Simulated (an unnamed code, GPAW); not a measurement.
**1T-MnO2 bilayer, AA: converging a work function**

Aim: the settings at which the work function of 1T-MnO2 bilayer, AA stops moving. Where a layer proves gapped, the work function hangs on where the smearing puts the Fermi level, and the band edges take its place.

Method: unnamed-code plane waves; layer without images along its normal, relaxation of atoms and in-plane cell, with D3(BJ) dispersion; PAW set soft_1, in the first sound run; inputs show where later runs differ, in GPAW 26.7.0 and the unnamed code.

This is a report of a sequence of runs, with most program output left out.

## (1) The starting structure

The cell holds 6 atoms: 4 O and 2 Mn. Cell: a = 2.784 Å, b = 2.784 Å, c = 23.181 Å, α = 90.0°, β = 90.0°, γ = 120.0°. Regions: layer 1: 1T-MnO2, 3 atoms (2 O and 1 Mn); layer 2: 1T-MnO2, 3 atoms (2 O and 1 Mn). Vacuum lies along c.

## (2) Relaxation

Forces are removed first; all later runs use this geometry.

input.yaml reads:

```yaml
crystal:
  lattice:
    - [2.783753, 0.0, 0.0]
    - [-1.3918765, 2.4108008159, 0.0]
    - [0.0, 0.0, 23.1814341717]
  atoms:
    - { symbol: O, position: [0.6666666667, 0.3333333333, 0.3451037559] }
    - { symbol: Mn, position: [0.0, 0.0, 0.3912768501], spin: 4.0 }
    - { symbol: O, position: [0.3333333333, 0.6666666667, 0.4374499443] }
    - { symbol: O, position: [0.6666666667, 0.3333333333, 0.5625500557] }
    - { symbol: Mn, position: [0.0, 0.0, 0.6087231499], spin: 4.0 }
    - { symbol: O, position: [0.3333333333, 0.6666666667, 0.6548962441] }
  periodic: [true, true, false]
magnetization:
  spin_polarized: true
kpoints:
  mp_grid: { grid: [12, 12, 1] }
hamiltonian:
  xc: pbe
  dispersion: d3bj
  pseudopotentials: { kind: paw, paw: { folder: soft_1 } }
scf:
  occupations: { method: fermi_dirac, width: 0.05 }
relax:
  f_tol: 0.01
  max_steps: 90
  cell: {}
```

Started as:

```console
dft run input.yaml --threads 4 --pin off --max-ram 8192MiB --backend cpu --events-out ev --progress --plain --runs-dir out
```

The job ended after 52 s (4 threads of Arm Neoverse V2, shared host; peak memory 0.83 GiB).

Step by step:

```csv
step,energy less that of the first step (eV),largest force component (eV/Å),volume (Å³)
1,0.0000,1.4355,256.11
2,-0.3283,0.4229,270.50
3,-0.3475,0.0990,271.79
4,-0.3495,0.0200,271.09
5,-0.3498,0.0023,270.99
6*,-0.3730,0.0028,270.99
7,-0.3725,0.0024,271.79
8*,-0.3735,0.0025,271.79
```

Relaxation steps marked * repeat the geometry before them on a plane-wave basis chosen anew for their cell, so energy and pressure can jump there.

Forces are held to the 12 operations that the run works with; a distortion that breaks them can't arise in this run.

```csv
cell as run,before,after,change
a (Å),2.784,2.868,+3.0 %
b (Å),2.784,2.868,+3.0 %
```

The atoms that moved most (Å, along periodic axes as changes of fractional coordinates times the final cell, across vacuum about the mean position):

```csv
atom,dx,dy,dz,length
O1,0.000,0.000,0.308,0.308
O6,0.000,0.000,-0.308,0.308
Mn2,0.000,0.000,0.196,0.196
Mn5,0.000,0.000,-0.196,0.196
O4,0.000,0.000,-0.083,0.083
O3,0.000,0.000,0.083,0.083
```

Final coordinates:

```xyz
6
Lattice="2.8677 0.0000 0.0000 -1.4339 2.4835 0.0000 0.0000 0.0000 38.1629" Properties=species:S:1:pos:R:3
O     1.4339    0.8278    8.3078
Mn    0.0000    0.0000    9.2668
O     0.0000    1.6557   10.2239
O     1.4339    0.8278   12.9576
Mn    0.0000    0.0000   13.9146
O     0.0000    1.6557   14.8737
```

This step gave:

```
free energy            : -10068.0417 eV
gap by band count      : 0.9727 eV
magnetization          : 6.000 μB
absolute magnetization : 6.085 μB
site moments           : 0.04584, 2.507, 0.04595, 0.04595, 2.507, 0.04584 μB
symmetry operations    : 12
```

Site moment by atom:

```csv
atom,site moment (μB)
O1,0.05
Mn2,2.51
O3,0.05
O4,0.05
Mn5,2.51
O6,0.05
```

The relaxation lowered the energy of the cell by 0.373 eV.

## (3) The slab's potential

The work function is the vacuum plateau of the electrostatic potential less the Fermi level; a dipole layer lets the two faces have plateaus of their own.

This step: GPAW, PAW setups; slab in vacuum (GPAW 26.7.0).

The cell differs from the one that the last finished run ended in (c 38.163 → 22.566 Å).

run.py reads:

```python
import json
import numpy as np
from ase import Atoms
from gpaw import GPAW, PW

slab = Atoms(
    ['O', 'Mn', 'O', 'O', 'Mn', 'O'],
    positions=[
        [1.43385, 0.82783, 8.00000],
        [0.00000, 0.00000, 8.95904],
        [0.00000, 1.65567, 9.91608],
        [1.43385, 0.82783, 12.64981],
        [-0.00000, -0.00000, 13.60685],
        [0.00000, 1.65567, 14.56589]],
    cell=[[2.8677, 0.0, 0.0], [-1.43385, 2.4835, -0.0], [0.0, -0.0, 22.5659]],
    pbc=[True, True, False],
    magmoms=[0.0, 4.0, 0.0, 0.0, 4.0, 0.0])

slab.calc = GPAW(mode=PW(500), xc='PBE', kpts={'size': (12, 12, 1), 'gamma': True},
                 occupations={'name': 'fermi-dirac', 'width': 0.05}, nbands='160%',
                 convergence={'density': 1e-05}, maxiter=200,
                 poissonsolver={'dipolelayer': 'xy'},
                 symmetry={'tolerance': 1e-3}, txt='slab.txt')
result = {}
energy = slab.get_potential_energy()
fermi = slab.calc.get_fermi_level()
v = slab.calc.get_electrostatic_potential().mean((0, 1)) - fermi
n = slab.calc.get_pseudo_density().mean((0, 1))
L = slab.cell[2, 2]
z = np.arange(len(v)) * L / len(v)
low, high = slab.positions[:, 2].min(), slab.positions[:, 2].max()
below, above = np.interp([low - 5.8, high + 5.8], z, v)
slopes = [np.interp(x, z, np.gradient(v, z)) for x in (low - 5.8, high + 5.8)]
eps = np.array([[slab.calc.get_eigenvalues(k, s) for k in range(len(slab.calc.get_ibz_k_points()))]
                for s in range(slab.calc.get_number_of_spins())]) - fermi
top, bottom = eps[eps < 0].max(), eps[eps > 0].min()
dipole = slab.get_dipole_moment()[2]
print(f'energy {energy:.4f} eV, Fermi level {fermi:.4f} eV, dipole {dipole:.5f} e A')
print(f'potential 5.8 A off the faces, from the Fermi level: lower {below:.4f} eV, upper {above:.4f} eV')
print(f'slope of the potential there: lower {slopes[0]:.5f}, upper {slopes[1]:.5f} eV/A')
print(f'nearest levels on the mesh: {top:.4f} and {bottom:.4f} eV')
print('magnetic moment', round(slab.get_magnetic_moment(), 3))
result.update(energy=energy, fermi=fermi, dipole=dipole, below=below, above=above, slopes=slopes, edges=[top, bottom],
              z=z.tolist(), v=v.tolist(), n=n.tolist(), positions=slab.positions.tolist(),
              forces=slab.get_forces(apply_constraint=False).tolist(), moments=slab.get_magnetic_moments().tolist())
json.dump(result, open('result.json', 'w'))
```

Started as:

```console
OMP_NUM_THREADS=1 OPENBLAS_NUM_THREADS=1 python run.py
```

Numbers from this step:

```
dipole along the normal                    : -1.34e-4 e·Å
levels nearest the Fermi level on the mesh : -0.5096, 0.4481 eV from the Fermi level
upper work function                        : 7.065 eV
lower work function                        : 7.061 eV
site moments                               : 0.03302, 2.826, 0.03312, 0.03312, 2.826, 0.03302 μB
upper ionisation energy                    : 7.574 eV
sum of the site moments                    : 5.784 μB
```

The electrostatic potential energy of an electron (without an applied field's), less the Fermi level, planar mean oscillates, so the rows of the table below give means over windows of 1 Å about each position, cut where the curve ends. Its maxima inside the range that stand out by 2 % of the span (Å: eV): 8.4: -10.1, 9.6: -10.2, 11.3: 6.65, 13.0: -10.2, 14.2: -10.1. Its minima: 8.1: -12.7, 8.9: -17.1, 9.9: -12.8, 12.7: -12.8, 13.6: -17.1, 14.5: -12.7.

The electrostatic potential energy of an electron (without an applied field's), less the Fermi level, planar mean by z; means over each step:

```csv
z (Å),"electrostatic potential energy of an electron (without an applied field's), less the Fermi level, planar mean (eV)"
0,7.06
1,7.06
2,7.06
3,7.06
4,7.06
5,7.06
6,7.02
7,5.81
8,-8.11
9,-14.2
10,-7.00
11,6.00
12,2.49
13,-12.1
14,-13.3
15,-1.26
16,6.81
17,7.05
18,7.06
19,7.06
20,7.06
21,7.07
22,7.07
```

The pseudo valence density, planar mean by z:

z (Å), pseudo valence density, planar mean (e/Å³) and a bar:
```
        5       0.00 
        6       0.00 
        7       0.06 #
        8       1.03 ############
        9       2.48 ##############################
       10       1.00 ############
       11       0.05 #
       12       0.23 ###
       13       1.02 ############
       14       1.40 #################
       15       0.49 ######
       16       0.01 
       17       0.00 
       18       0.00
```

Site moment by atom:

```csv
atom,site moment (μB)
O1,0.03
Mn2,2.83
O3,0.03
O4,0.03
Mn5,2.83
O6,0.03
```

Force by atom:

```csv
atom,x (eV/Å),y (eV/Å),z (eV/Å),size
O1,0.000,0.000,-0.243,0.243
Mn2,0.000,0.000,-0.051,0.051
O3,0.000,0.000,0.268,0.268
O4,0.000,0.000,-0.268,0.268
Mn5,0.000,0.000,0.051,0.051
O6,0.000,0.000,0.243,0.243
```

The layer is gapped, so the Fermi level lies somewhere inside the gap, set by smearing and numerics, and these work functions are no property of the material; the band edges below the vacuum level are. The potential is flat to 1.7e-4 eV/Å where it is read, so the vacuum is wide enough. The geometry is the other program's minimum (found with a dispersion term); here the largest force on a free atom is 0.27 eV/Å.

## (4) Cutoff 200

The cutoff limits how sharply the smooth valence waves can vary, which tells mostly near the atoms.

Changes to run.py since step 3:

```diff
@@ -18,3 +18,3 @@
 
-slab.calc = GPAW(mode=PW(500), xc='PBE', kpts={'size': (12, 12, 1), 'gamma': True},
+slab.calc = GPAW(mode=PW(200), xc='PBE', kpts={'size': (12, 12, 1), 'gamma': True},
                  occupations={'name': 'fermi-dirac', 'width': 0.05}, nbands='160%',
```

The run finished. A setting was moved off its sound value on purpose, so it serves as a test and not as the result.

The fault put into the input: a cutoff under that of the base run: the energy of the cell lies 90 eV from the base value, and the gap on the mesh is 0.609 eV against 0.958, and the vacuum potential tilts (ecut = 200).

The two runs compared:

```csv
quantity,this run,sound run,difference
sum of the site moments (μB),5.7464,5.7839,-0.0375
```

## (5) Cutoff 300

Changes to run.py since step 4:

```diff
@@ -18,3 +18,3 @@
 
-slab.calc = GPAW(mode=PW(200), xc='PBE', kpts={'size': (12, 12, 1), 'gamma': True},
+slab.calc = GPAW(mode=PW(300), xc='PBE', kpts={'size': (12, 12, 1), 'gamma': True},
                  occupations={'name': 'fermi-dirac', 'width': 0.05}, nbands='160%',
```

The run finished. A setting was moved off its sound value on purpose, so it serves as a test and not as the result.

The fault put into the input: a cutoff under that of the base run: the energy of the cell lies 26 eV from the base value, and the gap on the mesh is 0.878 eV against 0.958 (ecut = 300).

Side by side:

```csv
quantity,this run,sound run,difference
upper work function (eV),6.8829,7.0648,-0.182
lower work function (eV),6.8788,7.0607,-0.182
upper ionisation energy (eV),7.3532,7.5744,-0.221
sum of the site moments (μB),5.7598,5.7839,-0.0241
```

The two runs differ clearly in the upper ionisation energy: 7.35 eV against 7.57 eV.

## (6) Cutoff 700: ecut = 700

Changes to run.py since step 5:

```diff
@@ -18,3 +18,3 @@
 
-slab.calc = GPAW(mode=PW(300), xc='PBE', kpts={'size': (12, 12, 1), 'gamma': True},
+slab.calc = GPAW(mode=PW(700), xc='PBE', kpts={'size': (12, 12, 1), 'gamma': True},
                  occupations={'name': 'fermi-dirac', 'width': 0.05}, nbands='160%',
```

Numbers from this step:

| Quantity | Value |
| --- | --- |
| levels nearest the Fermi level on the mesh | -0.5132, 0.4514 eV from the Fermi level |
| upper work function | 7.068 eV |
| lower work function | 7.063 eV |
| site moments | 0.03308, 2.826, 0.03320, 0.03320, 2.826, 0.03308 μB |
| upper ionisation energy | 7.581 eV |

The electrostatic potential energy of an electron (without an applied field's), less the Fermi level, planar mean oscillates, so the rows of the table below give means over windows of 1 Å about each position, cut where the curve ends. Its maxima inside the range that stand out by 2 % of the span (Å: eV): 8.4: -10.1, 9.5: -10.2, 11.3: 6.66, 13.1: -10.2, 14.2: -10.1. Its minima: 8.1: -12.7, 8.9: -17.1, 9.8: -12.7, 12.7: -12.7, 13.6: -17.1, 14.5: -12.7.

The electrostatic potential energy of an electron (without an applied field's), less the Fermi level, planar mean by z; means over each step:

```csv
z (Å),"electrostatic potential energy of an electron (without an applied field's), less the Fermi level, planar mean (eV)"
0,7.06
1,7.06
2,7.06
3,7.06
4,7.06
5,7.06
6,7.03
7,5.83
8,-8.10
9,-14.2
10,-6.99
11,6.02
12,2.51
13,-12.1
14,-13.3
15,-1.24
16,6.82
17,7.06
18,7.07
19,7.07
20,7.07
21,7.07
22,7.07
```

Pseudo valence density, planar mean against z:

```csv
z (Å),"pseudo valence density, planar mean (e/Å³)"
5,3.9e-5
6,0.00134
7,0.0588
8,1.05
9,2.49
10,1.01
11,0.0463
12,0.232
13,1.02
14,1.35
15,0.486
16,0.0108
17,2.9e-4
18,9.3e-6
```

Force by atom:

```csv
atom,x (eV/Å),y (eV/Å),z (eV/Å),size
O1,0.000,0.000,-0.249,0.249
Mn2,0.000,0.000,-0.052,0.052
O3,0.000,0.000,0.211,0.211
O4,0.000,0.000,-0.211,0.211
Mn5,0.000,0.000,0.052,0.052
O6,0.000,0.000,0.249,0.249
```

The highest filled level lies 0.513 eV under the Fermi level, so the ionisation energy from the upper face is 7.068 + 0.513 = 7.581 eV, against 7.574 eV in the base run.

## (7) K mesh 4×4

The mesh in the plane samples the bands: a metal's Fermi level needs it dense, and band edges must lie on it.

Changes to run.py since step 6:

```diff
@@ -18,3 +18,3 @@
 
-slab.calc = GPAW(mode=PW(700), xc='PBE', kpts={'size': (12, 12, 1), 'gamma': True},
+slab.calc = GPAW(mode=PW(500), xc='PBE', kpts={'size': (4, 4, 1), 'gamma': True},
                  occupations={'name': 'fermi-dirac', 'width': 0.05}, nbands='160%',
```

The run finished with changed settings (kpts = [4, 4]); it serves as a test.

Side by side:

```csv
quantity,this run,sound run,difference
upper work function (eV),7.1534,7.0648,0.0886
lower work function (eV),7.1493,7.0607,0.0886
upper ionisation energy (eV),7.6309,7.5744,0.0565
sum of the site moments (μB),5.7886,5.7839,0.00476
```

The two runs differ clearly in the lower work function: 7.15 eV against 7.06 eV.

## (8) K mesh 7×7

Changes to run.py since step 7:

```diff
@@ -18,3 +18,3 @@
 
-slab.calc = GPAW(mode=PW(500), xc='PBE', kpts={'size': (4, 4, 1), 'gamma': True},
+slab.calc = GPAW(mode=PW(500), xc='PBE', kpts={'size': (7, 7, 1), 'gamma': True},
                  occupations={'name': 'fermi-dirac', 'width': 0.05}, nbands='160%',
```

The run finished with changed settings (kpts = [7, 7]); it serves as a test.

Side by side:

```csv
quantity,this run,sound run,difference
upper work function (eV),7.0801,7.0648,0.0153
lower work function (eV),7.0761,7.0607,0.0153
upper ionisation energy (eV),7.5721,7.5744,-0.00227
sum of the site moments (μB),5.7841,5.7839,2.3e-4
```

## (9) K mesh 18×18: kpts = [18, 18]

Changes to run.py since step 8:

```diff
@@ -18,3 +18,3 @@
 
-slab.calc = GPAW(mode=PW(500), xc='PBE', kpts={'size': (7, 7, 1), 'gamma': True},
+slab.calc = GPAW(mode=PW(500), xc='PBE', kpts={'size': (18, 18, 1), 'gamma': True},
                  occupations={'name': 'fermi-dirac', 'width': 0.05}, nbands='160%',
```

This step gave:

```
levels nearest the Fermi level on the mesh : -0.5072, 0.4443 eV from the Fermi level
upper work function                        : 7.061 eV
lower work function                        : 7.057 eV
site moments                               : 0.03302, 2.826, 0.03312, 0.03312, 2.826, 0.03302 μB
upper ionisation energy                    : 7.568 eV
```

The electrostatic potential energy of an electron (without an applied field's), less the Fermi level, planar mean oscillates, so the rows of the table below give means over windows of 1 Å about each position, cut where the curve ends. Its maxima inside the range that stand out by 2 % of the span (Å: eV): 8.4: -10.1, 9.6: -10.2, 11.3: 6.65, 13.0: -10.2, 14.2: -10.1. Its minima: 8.1: -12.7, 8.9: -17.1, 9.9: -12.8, 12.7: -12.8, 13.6: -17.1, 14.5: -12.7.

Table of electrostatic potential energy of an electron (without an applied field's), less the Fermi level, planar mean by z; means over each step:

```csv
z (Å),"electrostatic potential energy of an electron (without an applied field's), less the Fermi level, planar mean (eV)"
0,7.06
1,7.06
2,7.06
3,7.06
4,7.05
5,7.05
6,7.02
7,5.81
8,-8.11
9,-14.2
10,-7.01
11,6.00
12,2.49
13,-12.1
14,-13.3
15,-1.26
16,6.81
17,7.05
18,7.06
19,7.06
20,7.06
21,7.06
22,7.06
```

The highest filled level lies 0.507 eV under the Fermi level, so the ionisation energy from the upper face is 7.061 + 0.507 = 7.568 eV, against 7.574 eV in the base run.

## (10) Scheme Fermi-Dirac, smearing 0.01

Smearing changes the occupations near the Fermi level, and with them the level itself. Smearing helps the SCF of a metal converge, but it blurs occupations at band edges near the Fermi level.

Changes to run.py since step 9:

```diff
@@ -18,4 +18,4 @@
 
-slab.calc = GPAW(mode=PW(500), xc='PBE', kpts={'size': (18, 18, 1), 'gamma': True},
-                 occupations={'name': 'fermi-dirac', 'width': 0.05}, nbands='160%',
+slab.calc = GPAW(mode=PW(500), xc='PBE', kpts={'size': (12, 12, 1), 'gamma': True},
+                 occupations={'name': 'fermi-dirac', 'width': 0.01}, nbands='160%',
                  convergence={'density': 1e-05}, maxiter=200,
```

Numbers from this step:

| Quantity | Value |
| --- | --- |
| levels nearest the Fermi level on the mesh | -0.2800, 0.6778 eV from the Fermi level |
| upper work function | 7.294 eV |
| lower work function | 7.290 eV |
| upper ionisation energy | 7.574 eV |

(Part 1 of 2 ends here.)

[Logs are printed without paths, hosts, clocks, repeated set-up lines and the standing remarks that a program may print on its own settings, such as how far it seeks lower states.]

[Hosts, paths, dates, database ids (printed as entryN), source tags and the programs' standing remarks are cut or masked in the printed files.]
